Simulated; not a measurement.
Computed results, one entry a study.

```
! title: Simulated STM of Al(111)-c(4x2)-Si, fcc site
! method: plane-wave DFT, PBE-D3(BJ), built-in PAW; Tersoff-Hamann images (and 3 further levels or steps)
! program: unnamed code
! settings of one run: cutoff 420 eV, 10×12×1 k-mesh, Fermi-Dirac occupations, smearing width 0.05 eV, surface Al(111)-c(4x2)-Si, fcc site, biases (-0.3, -1, -2, 0.3, 1, 2) V, heights (3.5) Å
! cost: 6 runs, 3.4 min in all on 2 threads of AMD EPYC 9R45, shared host (the runs of this entry)
! notes: The program’s warnings: xc potential rough in thin density. The in-plane cell was held at the value typed in, not relaxed.
! work function: 4.75 eV
! filled states, sample bias -0.3 V, setpoint the mean density at 3.5 Å: corrugation 1.1 Å, highest over Si
! filled states, sample bias -1 V, setpoint the mean density at 3.5 Å: corrugation 1.2 Å, highest over Si
! filled states, sample bias -2 V, setpoint the mean density at 3.5 Å: corrugation 1.4 Å, highest over Si
! empty states, sample bias +0.3 V, setpoint the mean density at 3.5 Å: corrugation 1.6 Å, highest over Si
! empty states, sample bias +1 V, setpoint the mean density at 3.5 Å: corrugation 1.4 Å, highest over Si
! empty states, sample bias +2 V, setpoint the mean density at 3.5 Å: corrugation 1.1 Å, highest over Si
CELL_PARAMETERS angstrom
5.72756 0.00000 0.00000
0.00000 4.96022 0.00000
0.00000 0.00000 25.70713
ATOMIC_POSITIONS crystal
Al 0.00000 0.00000 0.33065
Al 0.25000 0.50000 0.33065
Al 0.50000 0.00000 0.33065
Al 0.75000 0.50000 0.33065
Al 0.00000 0.66667 0.42161
Al 0.25000 0.16667 0.42161
Al 0.50000 0.66667 0.42161
Al 0.75000 0.16667 0.42161
Al 0.00208 0.33331 0.50866
Al 0.25000 0.83238 0.50956
Al 0.49792 0.33331 0.50866
Al 0.75000 0.83168 0.50739
Al 0.98808 0.99137 0.59802
Al 0.25000 0.51109 0.59979
Al 0.51192 0.99137 0.59802
Al 0.75000 0.49786 0.59548
Si 0.25000 0.15454 0.66705
```

[Logs are printed without paths, hosts, clocks, repeated set-up lines and the standing remarks that a program may print on its own settings, such as how far it seeks lower states.]

[Hosts, paths, dates, database ids (printed as entryN), source tags and the programs' standing remarks are cut or masked in the printed files.]
